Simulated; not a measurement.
# SnGe (model cell, started as rocksalt type): a soft mode frozen in

Aim: this structure of SnGe (model cell, started as rocksalt type) is to be tested for unstable modes, and one is followed downhill.

Program: an electronic-structure code. Level of theory: DFT PBEsol, scalar-relativistic, plane waves, PAW; PAW set soft_1. Results are calculated unless marked as measured.

The structure was built from a prototype and need not be the compound's stable phase.

**1. The starting structure**

The structure is cubic, space group Fm-3m (No. 225). Conventional cell: a = 5.704 Å, b = 5.704 Å, c = 5.704 Å, α = 90.00°, β = 90.00°, γ = 90.00°. Ge has 6 Sn at 2.85 Å nearest. Sn has 6 Ge at 2.85 Å nearest. Farther neighbours are not listed.

**2. Response at finite wavevector**

The cell comes from relaxations at this level that are not shown. Stability and thermal properties need the whole zone. Linear response on a 4×4×4 q mesh gives force constants as far as a supercell of that size would.

Input file input.yaml:

```yaml
crystal:
  lattice:
    - [0.0, 2.8520754066, 2.8520754066]
    - [2.8520754066, 0.0, 2.8520754066]
    - [2.8520754066, 2.8520754066, 0.0]
  atoms:
    - { symbol: Ge, position: [0.0, 0.0, 0.0] }
    - { symbol: Sn, position: [0.5, 0.5, 0.5] }
kpoints:
  mp_grid: { grid: [12, 12, 12] }
hamiltonian:
  xc: pbesol
  pseudopotentials: { kind: paw, paw: { folder: soft_1 }, xc_functional: pbe }
scf:
  occupations: { method: methfessel_paxton, width: 0.2 }
output:
  eigenvalues: true
phonons:
  method: dfpt
  qmesh: [4, 4, 4]
  temperatures: { t_max: 1000, t_step: 50 }
  qpath:
    path:
      - [[0.0, 0.0, 0.0], [0.5, 0.0, 0.5], [0.625, 0.25, 0.625]]
      - [[0.375, 0.375, 0.75], [0.0, 0.0, 0.0], [0.5, 0.5, 0.5], [0.5, 0.25, 0.75], [0.5, 0.0, 0.5]]
    npoints: 10
```

Command:

```console
> dft run input.yaml --threads 4 --pin off --max-ram 10240MiB --backend cpu --events-out ev --progress --plain --runs-dir out
```

Numbers of over 12 decimals in the logs are rounded to 6 here.

The log of the run:

```text
Engine: dft, aarch64-unknown-linux-gnu
Pseudopotentials: kind: paw
Pseudopotential: Ge, paw, valence charge 14, recommended cutoff 420 eV (normal), soft_1/Ge.paw
Pseudopotential: Sn, paw, valence charge 14, recommended cutoff 420 eV (normal), soft_1/Sn.paw
Functional definition: PBEsol
  exchange = pbesol_x
  correlation = pbesol_c
Crystal: 2 atoms, lattice volume = 46.399 Å³
Basis set: ecut = 420 eV, 893 PW (Γ), exchange–correlation on 54×54×54 points (8 copies of the dense FFT grid, shifted against one another)
Bands: 18, of which v1, the nominal top of the filled ones, is band 14 counted from 1 (13 counted from 0)
Symmetry: 48 space group operations
k-points: 72 of 1728
Non-local potential: Ge, projectors of the file, l = 0: 2, l = 1: 2, l = 2: 3, l = 3: 1
Non-local potential: Sn, projectors of the file, l = 0: 2, l = 1: 2, l = 2: 2, l = 3: 1
PAW form: soft (Blöchl's): semilocal exchange-correlation on the pseudo side does not see the compensation charge
PAW frozen core: Ge, regenerated for the run's functional, and the local potential with it (the file was generated under x = pbe(κ = 0.804, μ = 0.219515), c = pbe(β = 0.066725))
PAW frozen core: Sn, regenerated for the run's functional, and the local potential with it (the file was generated under x = pbe(κ = 0.804, μ = 0.219515), c = pbe(β = 0.066725))
PAW one-centre angular grid: Ge, 590 points (default); XC on 64 Gauss nodes
PAW one-centre angular grid: Sn, 590 points (default); XC on 64 Gauss nodes
Initial density: superposition of atomic densities (chi_scale 0.1, normalization cell, long waves kept (reshape's long-wave potential 0.00 eV rms))
Initial wavefunctions: pseudopotential atomic-orbital guess
Functional: x = pbesol(κ = 0.804, μ = 0.123457), c = pbesol(β = 0.046)
SCF iter   1: F=—  HF=-10203.123760 eV  |F-HF|=—  |Δ(HF+E_count)|=         —  Δρ=1.71e-2  dr2=1.23e-1  ethr=3.10e-3  ⟨swp⟩=5.6  Hψ=6301  notcnv=0
preconditioner: auto → Kerker (q_TF=auto, 2.508 Å⁻¹)  [metal: Δε(μ)=0.085 eV  Ē_g=21.572 eV  σ=0.200 eV  W_gap=0.33  n_scr=14 (ndim 8)  ℏωp=28.8 eV  f_vac=0.000  D(μ)=1.37/eV (n_scr^D=14)]
SCF iter   2: F=—  HF=-10203.107238 eV  |F-HF|=—  |Δ(HF+E_count)|=   1.65e-2  S|Δr|=    0.00e0  Δρ=1.09e-2  dr2=4.79e-2  ethr=4.41e-4  ⟨swp⟩=1.1  Hψ=1883  notcnv=0
SCF iter   3: F=—  HF=-10203.103818 eV  |F-HF|=—  |Δ(HF+E_count)|=   3.42e-3  S|Δr|=    0.00e0  Δρ=2.06e-3  dr2=1.70e-3  ethr=1.71e-4  ⟨swp⟩=2.5  Hψ=2102  notcnv=0
SCF iter   4: F=—  HF=-10203.103242 eV  |F-HF|=—  |Δ(HF+E_count)|=   5.76e-4  S|Δr|=    0.00e0  Δρ=7.19e-4  dr2=2.11e-4  ethr=6.07e-6  ⟨swp⟩=2.0  Hψ=2214  notcnv=0
SCF iter   5: F=—  HF=-10203.103210 eV  |F-HF|=—  |Δ(HF+E_count)|=   3.21e-5  S|Δr|=    0.00e0  Δρ=2.91e-4  dr2=4.07e-5  ethr=7.53e-7  ⟨swp⟩=2.0  Hψ=2291  notcnv=0
SCF iter   6: F=—  HF=-10203.103231 eV  |F-HF|=—  |Δ(HF+E_count)|=   2.11e-5  S|Δr|=    0.00e0  Δρ=6.42e-5  dr2=2.71e-6  ethr=1.45e-7  ⟨swp⟩=2.0  Hψ=1577  notcnv=0
SCF iter   7: F=—  HF=-10203.103229 eV  |F-HF|=—  |Δ(HF+E_count)|=   1.93e-6  S|Δr|=    0.00e0  Δρ=1.00e-5  dr2=4.61e-8  ethr=9.68e-9  ⟨swp⟩=3.0  Hψ=2344  notcnv=0
SCF iter   8: F=—  HF=-10203.103229 eV  |F-HF|=—  |Δ(HF+E_count)|=   1.82e-8  S|Δr|=    0.00e0  Δρ=2.63e-6  dr2=3.47e-9  ethr=1.65e-10  ⟨swp⟩=2.1  Hψ=2283  notcnv=0
SCF iter   9: F=—  HF=-10203.103229 eV  |F-HF|=—  |Δ(HF+E_count)|=  7.95e-10  S|Δr|=    0.00e0  Δρ=5.51e-7  dr2=1.34e-10  ethr=1.24e-11  ⟨swp⟩=2.0  Hψ=1938  notcnv=0
SCF iter  10: F=—  HF=-10203.103229 eV  |F-HF|=—  |Δ(HF+E_count)|=  4.73e-11  S|Δr|=    0.00e0  Δρ=1.00e-7  dr2=4.06e-12  ethr=1.00e-12  ⟨swp⟩=4.5  Hψ=6267  notcnv=0
SCF iter  11: F=-10203.103229 eV  HF=-10203.103229 eV  |F-HF|=1.82e-12  |Δ(HF+E_count)|=  1.82e-12  S|Δr|=    0.00e0  Δρ=1.43e-8  dr2=5.70e-14  ethr=1.00e-12  ⟨swp⟩=5.7  Hψ=4985  notcnv=0
SCF 1 converged in 11 iterations: F = -10203.103229 eV  dr2 = 5.70e-14
  greatest PAW one-centre occupation: 0.998 electrons in one spin orbital (limit 2), on the Ge atom at site 0 (counted from 0), in its partial waves of l = 2
Initial density: read from a saved state, or passed on in memory by an earlier SCF of this step, an earlier step, the calling program or the single point that the run made first
iter 1 solved again at ethr=1.76e-7 eV; its pass at ethr=3.10e-3 eV (dr2=4.92e-5 eV) is discarded
SCF iter   1: F=—  HF=-10203.103227 eV  |F-HF|=—  |Δ(HF+E_count)|=         —  Δρ=1.35e-6  dr2=4.21e-10  ethr=1.76e-7  ⟨swp⟩=2.9  Hψ=9461  notcnv=0
eigensolver tolerance schedule: the retry pair's looser diagonalisation over-reported the residual by 116806.17 of it (diagonalisation noise at an unbounded share of the residual, at the tolerance the schedule requests for it); recorded, not acted on — ethr = c·dr2/N_el stays at c = 1.0e-1
preconditioner: auto → Kerker (q_TF=auto, 2.508 Å⁻¹)  [metal: Δε(μ)=0.041 eV  Ē_g=21.912 eV  σ=0.200 eV  W_gap=0.17  n_scr=14 (ndim 8)  ℏωp=28.8 eV  f_vac=0.000  D(μ)=1.30/eV (n_scr^D=14)]
SCF iter   2: F=—  HF=-10203.103229 eV  |F-HF|=—  |Δ(HF+E_count)|=   2.00e-6  S|Δr|=    0.00e0  Δρ=8.47e-7  dr2=1.80e-10  ethr=1.50e-12  ⟨swp⟩=3.9  Hψ=3557  notcnv=0
SCF iter   3: F=—  HF=-10203.103229 eV  |F-HF|=—  |Δ(HF+E_count)|=  1.86e-10  S|Δr|=    0.00e0  Δρ=5.06e-7  dr2=6.23e-11  ethr=1.00e-12  ⟨swp⟩=3.0  Hψ=2245  notcnv=0
SCF iter   4: F=—  HF=-10203.103229 eV  |F-HF|=—  |Δ(HF+E_count)|=  4.73e-11  S|Δr|=    0.00e0  Δρ=3.15e-7  dr2=2.36e-11  ethr=1.00e-12  ⟨swp⟩=1.0  Hψ=1296  notcnv=0
SCF iter   5: F=—  HF=-10203.103229 eV  |F-HF|=—  |Δ(HF+E_count)|=  1.46e-11  S|Δr|=    0.00e0  Δρ=2.15e-7  dr2=1.07e-11  ethr=1.00e-12  ⟨swp⟩=2.1  Hψ=2669  notcnv=0
SCF iter   6: F=-10203.103229 eV  HF=-10203.103229 eV  |F-HF|=1.64e-11  |Δ(HF+E_count)|=    0.00e0  S|Δr|=    0.00e0  Δρ=1.75e-7  dr2=7.26e-12  ethr=1.00e-12  ⟨swp⟩=2.0  Hψ=2308  notcnv=0
SCF 2 converged in 6 iterations: F = -10203.103229 eV  dr2 = 7.26e-12
phonons: the bands overlap, so this run is a metal and interpolates without the dipole-dipole term. If the crystal is really an insulator or semiconductor, its LO-TO splitting is missing
NSCF: frozen V_eff on 72 k-points
NSCF: frozen V_eff on 163 k-points
DFPT response loops at q = (0, 0, 0) (fractional): preconditioner auto → Kerker (q_TF=auto, 2.508 Å⁻¹) (partly filled bands, converged f_vac=0.000); β = 1.00, the filter's whole step (`scf.mixing.beta` (0.50) is not read by the response loops under this deck's `scf.mixing.preconditioner`; to damp them name `kerker` or `kerker_dos`, under which they read `scf.mixing.beta`, and type it under 1.00, their step now; both keys bind the ground state too); Broyden in place of MSR1
NSCF: frozen V_eff on 1872 k-points
DFPT response loops at q = (0, 0, 0.25) (fractional): mixed as the last ones told, above
NSCF: frozen V_eff on 952 k-points
DFPT response loops at q = (0, 0, -0.5) (fractional): mixed as the last ones told, above
NSCF: frozen V_eff on 1020 k-points
DFPT response loops at q = (0, 0.25, 0.25) (fractional): mixed as the last ones told, above
NSCF: frozen V_eff on 3456 k-points
DFPT response loops at q = (0, 0.25, -0.5) (fractional): mixed as the last ones told, above
NSCF: frozen V_eff on 1872 k-points
DFPT response loops at q = (0, 0.25, -0.25) (fractional): mixed as the last ones told, above
NSCF: frozen V_eff on 560 k-points
DFPT response loops at q = (0, -0.5, -0.5) (fractional): mixed as the last ones told, above
NSCF: frozen V_eff on 1020 k-points
DFPT response loops at q = (0.25, -0.5, -0.25) (fractional): mixed as the last ones told, above
SCF converged after 11 iterations
Stability not checked: this state was not tested for a lower state beside it, because cold or Methfessel-Paxton smearing, or corrected tetrahedra, fill the levels in a way that the test cannot read (fill_not_monotonic; see scf.lower_state_search)
Free energy (F): -10203.103229 eV
Harris-Foulkes:  -10203.103229 eV  (|F-HF|=1.82e-12)
Internal energy: -10203.101960 eV  (E = F + TS)
E sigma→0 (E₀):  -10203.102912 eV
Entropy (-TS):   -0.001270 eV (-0.635 meV/atom)
Fermi energy:    10.458772 eV
--- Per-component energies (eV) ---
  E_band       = -204.348665
  E_kinetic    = 260.719412
  E_local      = -3046.018243  (includes V_loc(G=0)·N_el)
  E_nonlocal   = 363.804198
  E_hartree    = 1486.650378
  E_xc         = -196.436319
  E_vxc        = -146.284021  (∫ρ·V_xc dr)
  E_paw        = -6265.317762  (= ΣΔE_a)
  E_vpaw       = -609.871081  (= ΣTr[D̂ρ^β])
  E_aug_tail   = 0.000308  (compensation charges beyond the density's cutoff)
  E_ewald      = -2807.706709
  E_core_change = 1.202777  (= ΣΔE_core)
  E_smearing   = -0.001270  (= −TS)
  E_closure    = -0.000000  (closes the sum)
  Σ components = -10203.103229   (vs F -10203.103229, Δ=0.00e0)
--- Band table (eV; the first three rows and the last of 72) ---
  k-point 0: bands = [... 10 lower, -1.5639, 9.9528, 10.6243, 10.6243, 10.6243, 16.6574, 16.6574, 16.6574]
  k-point 1: bands = [... 10 lower, -1.4697, 8.8264, 10.6277, 10.6277, 11.5020, 16.0968, 16.0968, 16.1704]
  k-point 2: bands = [... 10 lower, -1.1876, 7.3275, 10.6528, 10.6528, 12.2191, 15.0823, 15.0823, 15.4995]
  k-point 71: bands = [... 10 lower, 2.5536, 3.6511, 6.2371, 6.2371, 12.9033, 13.2862, 17.1104, 17.1104]
--- Phonons (Γ-DFPT): 2 representative perturbations + reference (Σ response iterations 6) ---
  ASR residual: 1.485e-5 → 0.000e0 eV/Å²; symmetrization residual: 9.773e-6 eV/Å²
  ASR residual per site (eV/Å²): 1.48e-5 5.27e-6
  Γ frequencies (cm⁻¹): 0.00 0.00 0.00 137.25 137.25 137.25
--- Phonons (arbitrary-q DFPT): 8 irreducible q on the 4×4×4 mesh ---
  q = [0.0000, 0.0000, 0.0000] (star 1, of the zone-centre solve; hermiticity 6.26e-6, symmetrization 4.65e-12): -0.00 0.00 0.00 137.25 137.25 137.25
  q = [0.0000, 0.0000, 0.2500] (star 8, 2 solved perturbations on 936 of 1728 k-point pairs; hermiticity 2.60e-6, symmetrization 4.21e-12): 57.21 57.21 77.83 102.55 102.55 108.73
  q = [0.0000, 0.0000, -0.5000] (star 4, 2 solved perturbations on 476 of 1728 k-point pairs; hermiticity 5.73e-12, symmetrization 3.15e-12): 91.52 91.52 108.55 108.55 115.83 129.42
  q = [0.0000, 0.2500, 0.2500] (star 6, 4 solved perturbations in 1608 linear systems a pass and spin channel, the states on 510 of 1728 k-point pairs; hermiticity 2.58e-6, symmetrization 1.61e-12): 12.26 12.26 95.19 109.02 142.88 142.88
  q = [0.0000, 0.2500, -0.5000] (star 24, 4 solved perturbations in 5328 linear systems a pass and spin channel, the states on 1728 of 1728 k-point pairs; hermiticity 5.98e-6, symmetrization 2.70e-12): 56.14 68.41 74.03 126.33 133.50 148.79
  q = [0.0000, 0.2500, -0.2500] (star 12, 4 solved perturbations in 2892 linear systems a pass and spin channel, the states on 936 of 1728 k-point pairs; hermiticity 6.85e-6, symmetrization 5.60e-12): 35.83 78.66 103.06 103.09 120.20 138.17
  q = [0.0000, -0.5000, -0.5000] (star 3, 4 solved perturbations in 886 linear systems a pass and spin channel, the states on 280 of 1728 k-point pairs; hermiticity 1.19e-5, symmetrization 1.19e-11): -11.47 -11.47 37.85 153.57 153.63 153.63
  q = [0.2500, -0.5000, -0.2500] (star 6, 4 solved perturbations in 1544 linear systems a pass and spin channel, the states on 510 of 1728 k-point pairs; hermiticity 6.30e-6, symmetrization 5.77e-12): 37.29 37.29 97.65 120.29 147.48 147.48
  sum rule: each row above includes the acoustic sum rule's correction from the zone centre's row sums; it moved no ω² by more than (0.24 cm⁻¹)²
  mesh force constants: q→R imaginary residual 7.88e-18; ASR residual 1.485e-5 → 0.000e0 eV/Å²; symmetrization residual 2.665e-15 eV/Å²
  interpolated dispersion: 62 rows × 6 modes
  density of states and harmonic sums: on the 20×20×20 q-mesh, interpolated from the force constants of a 4×4×4 supercell (no non-analytic term)
  largest difference from the sums on the solved wave vectors: F 2.50e-2 eV, S 3.27e-5 and C_V 7.76e-6 eV/K
  zero-point energy: 0.035631 eV/cell   skipped modes (ω ≤ 0): 27, of them read as no rigid motion or as one in doubt: 24 (5.025e-2 modes/cell left out, lowest -18.60 cm⁻¹)   left out of the sums: 8.44e-3 of the cell's modes: C_V's classical limit lies that fraction below 3 k_B per atom; for a crystal, a wire or a layer, F and S can be off by more, and a phonons.interpolated_qmesh denser along its periods is the remedy for the sampling
```

Wall time 4.5 min (4 threads of Arm Neoverse V2, shared host); peak memory 3.4 GiB.

In the SCF lines HF is the Harris–Foulkes energy and dr2 the Hartree energy of the density residual, in eV; the loop may stop once dr2 is under the threshold and the program's other checks hold. Hψ counts applications of the Hamiltonian.

Numbers from this step:

```
volume per atom                                         : 23.20 Å³
gap on the k-mesh                                       : 0 eV
sum-rule residual before enforcement                    : 1.48e-5 eV/Å²
lowest frequency on the path                            : -18.60 cm⁻¹
point group                                             : m-3m
highest frequency on the path or at a solved wavevector : 158.7 cm⁻¹
highest optical mode at the zone centre (no LO-TO term) : 137.2 cm⁻¹
lowest optical zone-centre mode                         : 137.2 cm⁻¹
lowest mode on the q mesh (acoustic modes at Γ apart)   : -11.47 cm⁻¹
```

Frequencies (cm⁻¹) solved at each irreducible wavevector; negative means imaginary. Frequencies by wavevector, by row:

```
q in reciprocal lattice units  star  mode 1  mode 2  mode 3  mode 4  mode 5  mode 6
                        0 0 0     1       0       0       0   137.2   137.2   137.2
                     0 0 0.25     8    57.2    57.2    77.8   102.5   102.5   108.7
                     0 0 -0.5     4    91.5    91.5   108.5   108.5   115.8   129.4
                  0 0.25 0.25     6    12.3    12.3    95.2     109   142.9   142.9
                  0 0.25 -0.5    24    56.1    68.4      74   126.3   133.5   148.8
                 0 0.25 -0.25    12    35.8    78.7   103.1   103.1   120.2   138.2
                  0 -0.5 -0.5     3   -11.5   -11.5    37.9   153.6   153.6   153.6
              0.25 -0.5 -0.25     6    37.3    37.3    97.7   120.3   147.5   147.5
```

Interpolated from a 4×4×4 q mesh. The phonon branches at the labelled points (cm⁻¹):

```
    point  branch 1  branch 2  branch 3  branch 4  branch 5  branch 6
        Γ         0         0         0       137       137       137
  halfway        12        12        95       109       143       143
        X       -12       -12        38       154       154       154
  halfway        30        38        38       145       147       156
        U        39        57        75       126       134       159
jump to K        39        57        75       126       134       159
  halfway        30        81        89        92       110       126
        Γ         0         0         0       137       137       137
  halfway        57        57        78       102       102       109
        L        92        92       109       109       116       129
  halfway        66        70        99       111       138       140
        W        37        37        98       120       148       148
  halfway        16        39        65       139       143       157
        X       -12       -12        38       154       154       154
```

The phonon branches as a text plot (rows in cm⁻¹):

```
    155 |        ***********                                *****
    148 |       * **   *    *                           ****  **
    140 |*     * *      **   **       **             ***    ***
    133 | *****          **    *    **  **       *****      **
    125 |       *         ***** *****          **  **
    118 |  *               *   *  **      *   *  **     ****
    111 |   *  *            *   ****       *** *********
    103 |                   ****            *  **  ***
     96 |    ****              * *           **       ******
     89 |    **            *    *            * *****
     81 |        *           *****          * *     *       *
     74 |                 * *                *       *       *
     66 |   *     **     * *     *         *          *
     59 |                 *       **        *          *
     52 |           *   **                              *     *
     44 |  *            *         **      **
     37 |            ***********    *                    ********
     29 |              *        *        **                 *  *
     22 | *                      *****                       *
     15 |  *****      *             *   **
      7 | *           *              *  *                     * *
      0 |*                            **
     -8 |       *                                              **
    -15 |        *****
         Γ           X  U|K            Γ         L        W     X
```

Symmetry leaves 8 wavevectors to solve. The lowest mode among them, the acoustic zeros apart, lies at q = (0, -0.5, -0.5) and is imaginary, 11.5i cm⁻¹, so the energy falls along it. Between them the interpolated path dips to 19i cm⁻¹.

**3. The mode frozen in, largest atomic shift 0 Å**

The mode followed lies at q = (0, -0.5, -0.5) with frequency 11.5i cm⁻¹ and is 2-fold degenerate, the softest among the wavevectors solved. At small amplitude the distorted cell has space group no. 59 by a symmetry search on the positions. The undistorted cell that holds it gives the zero of energy on the same k mesh.

System of this step: SnGe (model cell, started as rocksalt type). Symmetry: Fm-3m, No. 225, cubic system. The conventional cell has a = 5.704 Å, b = 5.704 Å, c = 5.704 Å, α = 90.00°, β = 90.00°, γ = 90.00°. Nearest to Ge lie 6 Sn at 2.85 Å. Nearest to Sn lie 6 Ge at 2.85 Å. Farther neighbours are not listed.

input.yaml, the sections that differ from step 2:

```yaml
crystal:
  lattice:
    - [0.0, -2.8520754066, -2.8520754066]
    - [0.0, 2.8520754066, -2.8520754066]
    - [5.7041508132, 0.0, 0.0]
  atoms:
    - { symbol: Ge, position: [0.5, 0.5, 0.5] }
    - { symbol: Ge, position: [0.0, 0.0, 0.0] }
    - { symbol: Sn, position: [0.5, 0.5, 0.0] }
    - { symbol: Sn, position: [0.0, 0.0, 0.5] }
kpoints:
  mp_grid: { grid: [10, 10, 8] }
output:
  forces: true
  stress: true
  eigenvalues: true
# hamiltonian, scf: as in step 2
# phonons: removed
```

The log of the run:

```text
[...]
Crystal: 4 atoms, lattice volume = 92.799 Å³
Basis set: ecut = 420 eV, 1827 PW (Γ), exchange–correlation on 54×54×80 points (8 copies of the dense FFT grid, shifted against one another)
Bands: 34, of which v1, the nominal top of the filled ones, is band 28 counted from 1 (27 counted from 0)
Symmetry: 32 space group operations
[...]
k-points: 105 of 800
[...]
k-point 0: bands = [... 24 lower, 7.9884, 7.9884, 9.9547, 10.6258, 10.6258, 10.6271, 13.3686, 16.6571, ... 2 higher]
  k-point 1: bands = [... 24 lower, 8.0582, 8.0582, 9.1293, 10.4636, 10.4636, 11.6124, 13.4325, 15.6077, ... 2 higher]
  k-point 2: bands = [... 24 lower, 8.2001, 8.2646, 8.2646, 10.0545, 10.0545, 12.9822, 13.6236, 13.8088, ... 2 higher]
  k-point 104: bands = [... 24 lower, 6.2375, 6.2375, 6.2375, 6.2375, 12.9065, 12.9065, 13.2856, 13.2856, ... 2 higher]
[key lines of the parts left out:]
SCF converged after 8 iterations
Free energy (F): -20406.207563 eV
Fermi energy:    10.418955 eV
P = ⅓ Tr σ = 0.0482 GPa (0.482 kbar)
```

Elapsed: 4 s, on 4 threads; peak memory 0.54 GiB; 15 s of CPU time.

Numbers from this step:

```yaml
pressure: 0.04817 GPa
energy_from_the_undistorted_cell: 0 meV/atom
```

The run ends at a pressure of 0.05 GPa.

[end of part 1 of 3]

[Logs are printed without paths, hosts, clocks, repeated set-up lines and the standing remarks that a program may print on its own settings, such as how far it seeks lower states.]

[Hosts, paths, dates, database ids (printed as entryN), source tags and the programs' standing remarks are cut or masked in the printed files.]
